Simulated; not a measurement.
Computed results, one entry a study.

```
TiSeS monolayer, Janus: relaxing the cell for a phonon run
1.0
     3.37197    0.00000    0.00000
    -1.68599    2.92022    0.00000
     0.00000    0.00000   30.00000
Ti S Se
1 1 1
Direct
  0.00000 0.00000 0.33531
  0.33333 0.66667 0.37996
  0.66667 0.33333 0.28140
# method: DFT LDA, scalar-relativistic, plane waves, PAW
# program: unnamed code
# settings of one run: cutoff 420 eV, 18×18×1 k-mesh, Methfessel-Paxton occupations, smearing width 0.15 eV
# cost: 4 runs, 29 s in all on 8 threads of Arm Neoverse V2, shared host (the runs of this entry)
# notes: Values taken over the cell’s volume include its vacuum. The starting cell was built on a prototype and not taken from a measurement.
# space group after relaxation (within 0.01 Å): P3m1
# lattice constant a: 3.372 Å
# lattice constant b: 3.372 Å
# area per atom: 3.28 Å²
```

[Logs are printed without paths, hosts, clocks, repeated set-up lines and the standing remarks that a program may print on its own settings, such as how far it seeks lower states.]

[Hosts, paths, dates, database ids (printed as entryN), source tags and the programs' standing remarks are cut or masked in the printed files.]
